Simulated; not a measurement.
# Bands by layer and vacuum level of TiN(100) with 1 of 4 top-layer N replaced by C, part 2 of 3

Wanted: the bands by layer, the work function or ionisation potential, and valence spectra of TiN(100) with 1 of 4 top-layer N replaced by C.

DFT, PBE, plane-wave PAW, default files, scalar-relativistic.

So far, work function, upper face (eV): step 2 (relaxation) 3.08.

### 3. Layer-resolved bands, DOS and potential

The main run: bands along the zone's path, each state's share in the top and middle regions, the DOS and the planar potential. The cell holds 4 small cells, so the bands are unfolded.

File input.yaml:

```yaml
crystal:
  lattice:
    - [5.9990939316, 0.0, 0.0]
    - [0.0, 5.9990939316, 0.0]
    - [0.0, 0.0, 20.363]
  atoms:
    - { symbol: C, position: [0.0, 0.0, 0.6615459654] }
    - { symbol: Ti, position: [0.2491629052, 0.2491629052, 0.651617965], spin: -0.6 }
    - { symbol: "N", position: [0.0, 0.5, 0.6577914962] }
    - { symbol: Ti, position: [0.2491629052, 0.7508370948, 0.651617965], spin: -0.6 }
    - { symbol: "N", position: [0.5, 0.0, 0.6577914962] }
    - { symbol: Ti, position: [0.7508370948, 0.2491629052, 0.651617965], spin: -0.6 }
    - { symbol: "N", position: [0.5, 0.5, 0.6592810604] }
    - { symbol: Ti, position: [0.7508370948, 0.7508370948, 0.651617965], spin: -0.6 }
    - { symbol: Ti, position: [0.0, 0.0, 0.5524490509], spin: 0.6 }
    - { symbol: "N", position: [0.2500936493, 0.2500936493, 0.5530516428] }
    - { symbol: Ti, position: [0.0, 0.5, 0.5518258781], spin: 0.6 }
    - { symbol: "N", position: [0.2500936493, 0.7499063507, 0.5530516428] }
    - { symbol: Ti, position: [0.5, 0.0, 0.5518258781], spin: 0.6 }
    - { symbol: "N", position: [0.7499063507, 0.2500936493, 0.5530516428] }
    - { symbol: Ti, position: [0.5, 0.5, 0.5517532839], spin: 0.6 }
    - { symbol: "N", position: [0.7499063507, 0.7499063507, 0.5530516428] }
    - { symbol: "N", position: [0.0, 0.0, 0.447920248] }
    - { symbol: Ti, position: [0.25, 0.25, 0.447920248], spin: -0.6 }
    - { symbol: "N", position: [0.0, 0.5, 0.447920248] }
    - { symbol: Ti, position: [0.25, 0.75, 0.447920248], spin: -0.6 }
    - { symbol: "N", position: [0.5, 0.0, 0.447920248] }
    - { symbol: Ti, position: [0.75, 0.25, 0.447920248], spin: -0.6 }
    - { symbol: "N", position: [0.5, 0.5, 0.447920248] }
    - { symbol: Ti, position: [0.75, 0.75, 0.447920248], spin: -0.6 }
    - { symbol: Ti, position: [0.0, 0.0, 0.343760743], spin: 0.6 }
    - { symbol: "N", position: [0.25, 0.25, 0.343760743] }
    - { symbol: Ti, position: [0.0, 0.5, 0.343760743], spin: 0.6 }
    - { symbol: "N", position: [0.25, 0.75, 0.343760743] }
    - { symbol: Ti, position: [0.5, 0.0, 0.343760743], spin: 0.6 }
    - { symbol: "N", position: [0.75, 0.25, 0.343760743] }
    - { symbol: Ti, position: [0.5, 0.5, 0.343760743], spin: 0.6 }
    - { symbol: "N", position: [0.75, 0.75, 0.343760743] }
magnetization:
  spin_polarized: true
kpoints:
  mp_grid: { grid: [6, 6, 1] }
scf:
  occupations: { method: fermi_dirac, width: 0.05 }
  n_extra_bands: 23
hamiltonian:
  xc: pbe
  pseudopotentials: { kind: paw }
output:
  forces: true
  write_potential: true
  volumetric_format: []
  dos:
    projected:
      site_lists:
        layer_1: [0, 1, 2, 3, 4, 5, 6, 7]
        layer_2: [8, 9, 10, 11, 12, 13, 14, 15]
        layer_3: [16, 17, 18, 19, 20, 21, 22, 23]
        other_layers: [24, 25, 26, 27, 28, 29, 30, 31]
    de: 0.05
    e_range: [-30, 12]
    method: { smearing: { sigma: 0.15, scheme: gaussian } }
  eigenstates:
    kpoints:
      - [0.0, 0.0, 0.0]
      - [-0.07142857, -0.07142857, 0.0]
      - [-0.14285714, -0.14285714, 0.0]
      - [-0.21428571, -0.21428571, 0.0]
      - [-0.28571429, -0.28571429, 0.0]
      - [-0.35714286, -0.35714286, 0.0]
      # [... 24 more points ...]
      - [0.0, -0.2, 0.0]
      - [0.0, -0.1, 0.0]
    e_range: [-8.0, 4.0]
    unfold:
      supercell_matrix: [[2, 0, 0], [0, 2, 0], [0, 0, 1]]
      layers:
        axis: 3
        edges: [0.147326, 0.421792, 0.580585, 0.580685, 0.857978]
efield:
  axis: 3
  dipole_correction: true
```

Command:

```bash
> dft run input.yaml --threads 4 --pin off --max-ram 8192MiB --backend cpu --events-out ev --progress --plain --runs-dir out
```

Numbers of over 12 decimals in the logs are rounded to 6 here.

What it wrote:

```text
[...]
Crystal: 32 atoms, lattice volume = 732.847 Å³
Basis set: ecut = 420 eV, 14329 PW (Γ), exchange–correlation on 90×90×288 points (8 copies of the dense FFT grid, shifted against one another)
Bands: 159, of which v1, the nominal top of the filled ones, is band 136 counted from 1 (135 counted from 0)
Symmetry: 8 space group operations
k-points: 10 of 36
[...]
Starting moments: Σ|m| = 9.6 μB on 16 of 32 sites
[...]
SCF iter   1: F=—  HF=-46104.461007 eV  |F-HF|=—  |Δ(HF+E_count)|=         —  Δρ=6.92e-2 (↑6.92e-2 ↓6.89e-2)  dr2=1.94e2  dr2_m=2.05e0  M=0.111 μB ∫|m|=1.563 μB  β_m=0.30  ethr=3.10e-3  p=-0.000 e·Å  D=-2.30e-7 V/Å  ΔV_dip=0.00 eV  dr2_dipole=3.11e0  V_vac-E_F(+/−)=8.10/8.10 eV  ⟨swp⟩=7.3  Hψ=14389  notcnv=0  defer=6
[...]
SCF iter  15: F=-46052.405893 eV  HF=-46052.405893 eV  |F-HF|=9.09e-10  |Δ(HF+E_count)|=  2.11e-10  Δρ=1.49e-7 (↑1.49e-7 ↓1.00e-7)  dr2=3.81e-10  dr2_m=5.28e-11  M=0.000 μB ∫|m|=0.000 μB  ethr=1.00e-12  p=-0.130 e·Å  D=-3.22e-2 V/Å  ΔV_dip=0.66 eV  dr2_dipole=9.11e-11  V_vac-E_F(+/−)=3.08/2.42 eV  ⟨swp⟩=26.6  Hψ=26274  notcnv=0
[...]
SCF 1 converged in 15 iterations: F = -46052.405893 eV  dr2 = 3.81e-10
[...]
NSCF: frozen V_eff on 32 k-points
efield: sawtooth ramp at fractional position 0.9527 (kept from the solve that this one continues, or follows in the run), width 0.1000; the density the first Hamiltonian is built on has a dipole p = -0.130 e·Å; the dipole correction subtracts the counter field D = -3.22e-2 V/Å, which shifts the + side's vacuum level by +0.66 eV against the − side's; the planar-averaged density in the ramp window peaks in size at 2.3e-5 e/Å³
SCF converged after 15 iterations
Magnetization: 0.0000 μB (135.5000 up, 135.5000 down)
Absolute magnetization: 0.0001 μB (∫|ρ↑−ρ↓|, with the PAW one-centre terms)
[...]
Per-site moments (μB) at R_I (Å): [(-4.0120711294423346e-7, 0.875962), (9.240858577933736e-7, 0.827938), (-2.741629272080327e-7, 0.876453), (9.240858577754978e-7, 0.827938), (-2.741629272601175e-7, 0.876453), (9.240858577617663e-7, 0.827938), (-2.6536408102300417e-7, 0.880199), (9.240858577821707e-7, 0.827938), (1.1675031524783477e-6, 0.875255), (-7.455647841188814e-9, 0.827938), (1.7329863380331628e-6, 0.872780), (- [...]
Free energy (F): -46052.405893 eV
[...]
Internal energy: -46052.235850 eV  (E = F + TS)
E sigma→0 (E₀):  -46052.320872 eV
Entropy (-TS):   -0.170044 eV (-5.314 meV/atom)
Fermi energy:    5.521542 eV
Dipole field:    D = -0.032188 V/Å  (p = -0.130360 e·Å, saw-weighted, corrected)
Work function:   Φ+ = 3.0758 eV   Φ− = 2.4200 eV
[...]
--- Forces (eV/Å), atoms counted from 1 ---
  atom   1  C      0.00000000     0.00000000     0.00213224
  atom   2  Ti     0.01518685     0.01518685     0.00146524
  atom   3  N      0.00000000     0.00000000     0.00282424
  atom   4  Ti     0.01518685    -0.01518685     0.00146524
  atom   5  N      0.00000000    -0.00000000     0.00282424
  atom   6  Ti    -0.01518685     0.01518685     0.00146524
  atom   7  N      0.00000000     0.00000000     0.00751660
  atom   8  Ti    -0.01518685    -0.01518685     0.00146524
  atom   9  Ti    -0.00000000    -0.00000000    -0.01642596
  atom  10  N      0.00526626     0.00526626    -0.01013769
  atom  11  Ti    -0.00000000    -0.00000000    -0.02217454
  atom  12  N      0.00526626    -0.00526626    -0.01013769
  atom  13  Ti    -0.00000000     0.00000000    -0.02217454
  atom  14  N     -0.00526626     0.00526626    -0.01013769
  atom  15  Ti     0.00000000     0.00000000     0.00656047
  atom  16  N     -0.00526626    -0.00526626    -0.01013769
  atom  17  N     -0.00000000    -0.00000000    -0.87409029
  atom  18  Ti     0.01792521     0.01792521     0.18137933
  atom  19  N     -0.00000000    -0.00000000    -0.89768835
  atom  20  Ti     0.01792521    -0.01792521     0.18137933
  atom  21  N     -0.00000000     0.00000000    -0.89768835
  atom  22  Ti    -0.01792521     0.01792521     0.18137933
  atom  23  N     -0.00000000    -0.00000000    -0.82834642
  atom  24  Ti    -0.01792521    -0.01792521     0.18137933
  atom  25  Ti     0.00000000     0.00000000     1.91068294
  atom  26  N     -0.01221471    -0.01221471    -1.23573772
  atom  27  Ti     0.00000000     0.00000000     1.95909024
  atom  28  N     -0.01221471     0.01221471    -1.23573772
  atom  29  Ti     0.00000000    -0.00000000     1.95909024
  atom  30  N      0.01221471    -0.01221471    -1.23573772
  atom  31  Ti     0.00000000    -0.00000000     1.96003636
  atom  32  N      0.01221471     0.01221471    -1.23573772
  max |Σ_I F_I| component: 4.57e-5 eV/Å
--- Band table (eV; the first three rows and the last of 20) ---
  k-point 0 ↑: bands = [... 132 lower, 4.2106, 4.8322, 5.2123, 5.2123, 5.4925, 5.5104, 5.5104, 6.2595, ... 19 higher]
  k-point 1 ↑: bands = [... 132 lower, 4.6744, 5.1897, 5.2955, 5.2973, 5.4927, 5.4938, 5.5939, 6.0252, ... 19 higher]
  k-point 2 ↑: bands = [... 132 lower, 5.2663, 5.4119, 5.4415, 5.5594, 5.5614, 5.5616, 5.5779, 5.6474, ... 19 higher]
  k-point 9 ↓: bands = [... 132 lower, 5.7190, 5.7190, 5.7216, 5.7228, 6.1461, 6.1461, 6.1620, 6.1792, ... 19 higher]
```

Wall time 12 min (4 threads of Intel Xeon at 2.80GHz (Skylake/Cascade Lake), shared host); peak memory 5.3 GiB.

This step gave:

```
Fermi energy                                   : 5.522 eV
zero of energy                                 : Fermi level
share of occupied states in no projected shell : 0.0069 of the occupied states in the window
DOS at the Fermi level                         : 20.30 states/eV/cell
work function, upper face                      : 3.076 eV
```

A(k,E), total, spin up over k along the path and E. Zero: Fermi level.

Ten even steps from '0' (0.10 eV⁻¹) to '9' (5.75 eV⁻¹), each cell a mean:
```
43333468654469995445778777742223334
00011224686445654446787655244100000
00022133668633333578952112422431000
22332422244687778877310000142134322
43223100025444344443000000014211234
10021000123333333330000000000321001
01210012100334753310000000000033110
12212210000145354100000000000002421
64321000000156764200000000000000246
22221111112447575221000000000011222
33212222223455855421000000001122233
55543333334569997542110000001123555
33444444445785357976432111122345533
55664444468852225697654434455666555
76567545677521112549766666666765567
55544788864111111254787777788655455
66555455432222222224446777654334666
45554433333222222232342222223455554
11134434432211111224123323344354111
00001332100000000001422333322420000
00000000000000000000143222244100000
00000000000000000000013444420000000
```
Columns: k along the path (Å⁻¹) from 0 to 3.58; rows upwards: E (eV) from -7.7 to 1.40.

A(k,E), total, spin dn over k along the path and E. Zero: Fermi level.

Values in eV⁻¹, 12 rows by 16 columns, each cell a mean:
```
1.58 1.51 2.34 3.66 3.42 3.04 4.69 3.45 2.88 4.29 4.30 3.80 2.58 1.29 1.34 1.56
0.71 1.27 1.73 2.28 3.69 3.54 3.05 3.21 4.31 3.76 1.24 1.06 1.90 1.86 1.36 0.70
1.83 1.54 1.09 0.58 2.04 2.86 2.73 2.88 2.48 0.74 0.24 0.21 0.87 1.56 1.29 1.84
0.74 1.05 0.71 1.04 0.79 1.88 3.08 2.32 1.03 0.24 0.16 0.16 0.21 0.97 1.58 0.73
2.56 1.49 0.88 0.41 0.47 2.05 3.42 2.62 0.67 0.25 0.19 0.18 0.19 0.30 1.13 2.56
1.77 1.37 1.15 1.10 1.58 2.75 3.86 3.13 1.54 0.56 0.25 0.22 0.40 0.81 1.29 1.79
2.66 2.63 2.22 2.23 2.69 4.07 4.19 4.42 3.23 1.55 0.82 0.72 0.93 1.54 2.65 2.67
3.35 3.57 2.95 2.85 4.06 3.45 1.50 2.52 4.40 3.77 2.97 2.74 3.10 3.69 3.47 3.32
3.43 2.96 3.66 4.18 3.32 1.12 0.92 1.06 2.50 4.07 4.51 4.53 4.42 3.58 2.99 3.45
2.66 3.09 2.63 2.30 1.97 1.62 1.46 1.57 1.71 2.21 2.05 1.95 1.92 2.39 3.20 2.66
0.41 0.94 1.95 1.90 0.97 0.53 0.44 0.50 1.07 1.78 1.85 2.04 1.96 2.17 1.00 0.41
0.14 0.19 0.30 0.29 0.18 0.13 0.11 0.12 0.18 0.86 1.99 2.01 1.88 0.66 0.20 0.14
```
Columns: k along the path (Å⁻¹) from 0 to 3.58; rows upwards: E (eV) from -7.7 to 1.40.

A(k,E), top over k along the path and E. Zero: Fermi level.

Ten even steps from '_' (0.05 eV⁻¹) to '@' (4.84 eV⁻¹), each cell a mean:
```
::::::::::::----====::::--++**++--::::--**==--====----..____....::::::
________........--**++--::------::::==++======------..::::..__________
______..........::--++++::......::--++++==::..____..::....--::________
....::::..::........::==**======++**==--..____________::....::--::....
::::....::__________::::----::----::::..________________::..__....::::
______..________........::------::....____________________::..________
........____....______..::++@@**::..________________________::::......
::--::........__________--**==**++..__________________________..----::
**==--::..__________..::##------====..________________________..::==**
::::----::::....::--==##--::..::======::..________________....::----::
::::..::------------==--....::::::==----..____________....::--::::::::
**++==--------------------======--------::................::::--==++**
----==----------========--::..::--==++++**++----::::--------==++++----
------==--------==**==--::::::::::--++====++************++==++==------
--------++==--==++--::::..........::::====----======------++==--------
::::::::::======--::..____________..::..------::::::----==--::::::::::
::::::::::..::::....__..............__..::::::::::::::::....::::::::::
........................__________....__..::::........::::::::........
________............________________....__..::----------........______
________________________________________..____..::....____..__________
__________________________________________..__________....____________
____________________________________________..........________________
```
Columns: k along the path (Å⁻¹) from 0 to 3.58; rows upwards: E (eV) from -7.7 to 1.40.

A(k,E), middle over k along the path and E. Zero: Fermi level.

Ten even steps from '0' (0.08 eV⁻¹) to '9' (6.73 eV⁻¹), each cell a mean:
```
22222367332235453112346454421112222
00001124443234542223464323122000000
00001122533322222235741001211210000
11111211143354445555300000021012111
21112000015323232233000000002100112
00010000123322222230000000000210000
00100011100322222310000000000022000
01101110000132123100000000000001210
22110000000023332000000000000000122
11100000000124442000000000000000111
10000000001125953100000000000000001
11111111112259996310000000000001111
11111111222595257832100000000112211
33332221225841114584211000111233333
65445333358410001447532111223443456
44433556674100000144687555677654444
66554455442211111224447999864334566
66764433333222222232232222222346766
11245444532221112234212111222355211
00012343210000000002521111113521000
00000000000000000000153111245100000
00000000000000000000014555521000000
```
Columns: k along the path (Å⁻¹) from 0 to 3.58; rows upwards: E (eV) from -7.7 to 1.40.

Peaks of A(k,E) at the labelled points: for each region the eleven nearest the zero at most, each over 6 % of that point's highest, and the highest may be left out; weight and spread sum the levels within three half widths or 0.3 eV, so near peaks share levels. Peaks of the spectral function, the first 40 of 69 rows:

```csv
point,weight on,E (eV),A (1/eV),weight near the peak,rms spread of levels (eV)
M,total,-5.72,7.819,7.97,0.235
M,total,-5.28,8.372,9.97,0.365
M,total,-4.62,8.845,8.211,0.228
M,total,-3.42,7.213,5.895,0.221
M,total,-3.04,5.332,5.719,0.2
M,total,-2.12,9.451,5.609,0.014
M,total,-0.3,6.657,3.991,0.018
M,top,-5.26,1.395,1.444,0.357
M,top,-4.48,2.19,1.873,0.206
M,top,-3.42,3.758,2.477,0.138
M,top,-2.1,4.161,2.518,0.01
M,top,-1.36,0.778,0.252,0
M,top,-0.32,1.759,1.039,0.018
M,top,1.4,1.743,1.126,0.067
M,middle,-5.74,5.933,5.224,0.227
M,middle,-5.28,4.397,6.512,0.38
M,middle,-4.68,4.675,4.178,0.288
M,middle,-3.42,1.572,1.02,0.211
M,middle,-2.12,2.57,1.528,0.016
M,middle,-0.3,2.159,1.297,0.02
M,middle,1.42,3.03,2.095,0.081
Γ,total,-6.06,3.686,2.008,0.024
Γ,total,-5.46,3.784,1.989,0.024
Γ,total,-4.32,3.672,2.286,0.214
Γ,total,-3.3,12.46,12.48,0.247
Γ,total,-3.06,11.51,11.93,0.207
Γ,total,-2.2,11.16,6.176,0.036
Γ,total,-1.32,10.21,5.554,0.008
Γ,total,-0.7,5.318,2.022,0.04
Γ,total,-0.02,10.77,5.994,0.02
Γ,total,1.1,12.32,11.98,0.233
Γ,top,-6.06,0.537,0.268,0.063
Γ,top,-5.46,0.803,0.423,0.034
Γ,top,-4.32,1.586,0.986,0.133
Γ,top,-3.36,2.536,1.994,0.235
Γ,top,-2.16,1.922,0.917,0.038
Γ,top,-1.32,6.239,3.739,0.006
Γ,top,-0.72,1.855,1.305,0.315
Γ,top,-0.02,2.604,1.402,0.026
Γ,top,1.12,3.242,3.072,0.201
```

The DOS has structure finer than the step of the table below, so its rows give means over 0.5 eV, whole bins alone (the curve runs from -18.7 to 1.12 eV). Peaks (eV: height): total -15.28: 22.1, -6.17: 20.0, -5.17: 37.5, -4.28: 34.2; N 2p -5.17: 24.1, -4.28: 22.3; Ti 3d -15.38: 3.18, -5.17: 11.7, -2.77: 4.67; Ti 4s -15.57: 2.18, -10.18: 0.980, -6.28: 1.81, 0.42: 1.09; C 2p -2.77: 3.71.

* holds the states left over by the projection beside any projected weight of its own. Table of DOS by E, zero at the Fermi level; means over each step; 7 of 8 lines; values in states/eV/cell:

```csv
E (eV),total,N 2p,Ti 3d,Ti 4s,C 2p,Ti 4p*,C 2s
-17.5,0,0,0,5.2e-6,0,0,0
-17.0,0.277,7.7e-4,0.00262,0.136,7.3e-5,0.00336,1.7e-5
-16.5,2.13,0.00936,0.0239,0.961,6.3e-4,0.0395,1.1e-4
-16.0,4.84,0.0311,0.264,1.47,0.00172,0.122,1.8e-4
-15.5,16.9,0.0681,2.32,1.98,0.00380,0.375,2.2e-4
-15.0,16.4,0.0536,2.07,1.39,0.00360,0.348,0.00147
-14.5,16.6,0.0651,1.98,1.01,0.00734,0.314,8.1e-4
-14.0,2.85,0.0110,0.243,0.108,0.00167,0.0616,6.6e-5
-13.5,0.00201,0,6.0e-5,6.1e-5,0,5.2e-5,0
-13.0,0,0,0,0,0,0,0
-12.5,0,0,0,0,0,0,0
-12.0,0,0,0,0,0,0,0
-11.5,0,0,0,0,0,0,0
-11.0,0,0,0,0,0,0,4.5e-6
-10.5,0.993,0.0185,0.160,0.150,0.00463,0.0228,0.618
-10.0,3.00,0.0533,0.471,0.429,0.0142,0.0704,1.89
-9.5,0.00392,6.0e-5,5.6e-4,4.7e-4,1.9e-5,9.9e-5,0.00256
-9.0,0,0,0,0,0,0,0
-8.5,0,0,0,0,0,0,0
-8.0,0.0993,0.0533,0.0276,0.0160,2.0e-4,4.9e-4,4.6e-4
-7.5,3.76,2.06,1.03,0.569,0.0104,0.0285,0.0135
-7.0,7.70,4.45,2.00,0.989,0.0182,0.0992,0.0149
-6.5,15.0,9.23,3.61,1.65,0.0608,0.263,0.0180
-6.0,17.9,11.7,3.96,1.39,0.135,0.484,0.0301
-5.5,20.7,13.6,5.61,0.596,0.121,0.542,0.0300
-5.0,35.8,23.1,11.2,0.486,0.151,0.658,0.0266
-4.5,31.2,20.3,9.49,0.416,0.223,0.534,0.0418
-4.0,27.6,17.9,8.32,0.290,0.457,0.497,0.0373
-3.5,16.4,10.9,4.29,0.191,0.555,0.314,0.00361
-3.0,8.24,2.80,2.98,0.0887,2.15,0.155,0.0172
-2.5,6.21,1.71,2.58,0.0572,1.72,0.104,0.0176
-2.0,3.16,0.828,1.96,0.0118,0.304,0.0491,0.00263
-1.5,4.81,0.981,3.41,0.0207,0.319,0.0697,0.00127
-1.0,6.22,0.957,4.97,0.0396,0.151,0.0821,9.6e-4
-0.5,8.70,1.04,7.31,0.0937,0.106,0.111,0.00131
0.0,18.8,2.08,15.6,0.582,0.165,0.344,0.00415
0.5,21.1,1.75,17.6,0.997,0.162,0.470,0.00515
```

(Part 2 of 3 ends here.)

[Logs are printed without paths, hosts, clocks, repeated set-up lines and the standing remarks that a program may print on its own settings, such as how far it seeks lower states.]

[Hosts, paths, dates, database ids (printed as entryN), source tags and the programs' standing remarks are cut or masked in the printed files.]

[Maps of the electrostatic potential energy from the program leave out the sawtooth potential of an applied field or a dipole correction, so their vacuum need not be flat; work functions include it.]
